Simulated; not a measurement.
Records of electronic-structure calculations.

## The Zr2COF MXene monolayer under a gate

The cell holds 5 atoms: 1 F, 2 Zr, 1 C and 1 O. Cell: a = 3.239 Å, b = 3.239 Å, c = 39.653 Å, α = 90.0°, β = 90.0°, γ = 120.0°. Vacuum lies along c.

```
method                                         : plane-wave DFT, LDA, built-in PAW (and 1 further level or step)
program                                        : unnamed code
settings of one run                            : cutoff 420 eV, 54×54×1 k-mesh, Fermi-Dirac occupations, smearing width 0.02585 eV, 1 layers, stack Zr2COF MXene monolayer, gates one, above, added electrons 0, PAW set soft 2, distance from the layer to a gate 5 Å
cost                                           : 12 runs, 20 min in all on 4 threads of Arm Neoverse V2, shared host (the runs of this entry)
notes                                          : The program’s warnings: xc potential rough in thin density. The first relaxation ran with spin and lost its moment, and the later runs have none; other magnetic states were not tried. Spin-orbit coupling is left out. The MXene’s terminations sit over the metal atoms of its far layer; the site over carbon or nitrogen, which some compounds prefer, was not run.
gap with uncharged gates                       : none
gate voltage at 15×10¹³ holes per cm²          : -12.42 V
gate voltage at 15×10¹³ electrons per cm²      : +11.78 V
total capacitance near 11.5×10¹³ holes per cm² : 1.92 µF/cm²
```

Putting 15×10¹³ holes per cm² on the layer takes -12.42 V on the gate; how far the Fermi level moves against the bands is taken for single layers without spin and with an even electron count alone. Plates 5 Å apart would give 1.77 µF/cm² in vacuum; the computed total runs from 1.9 to 2.10 µF/cm². A value over that of the plates means that the screening charge has its centre outside the outer atoms; a low density of states works the other way.

[Logs are printed without paths, hosts, clocks, repeated set-up lines and the standing remarks that a program may print on its own settings, such as how far it seeks lower states.]

[Hosts, paths, dates, database ids (printed as entryN), source tags and the programs' standing remarks are cut or masked in the printed files.]

[Maps of the electrostatic potential energy from the program leave out the sawtooth potential of an applied field or a dipole correction, so their vacuum need not be flat; planar profiles and work functions include it.]
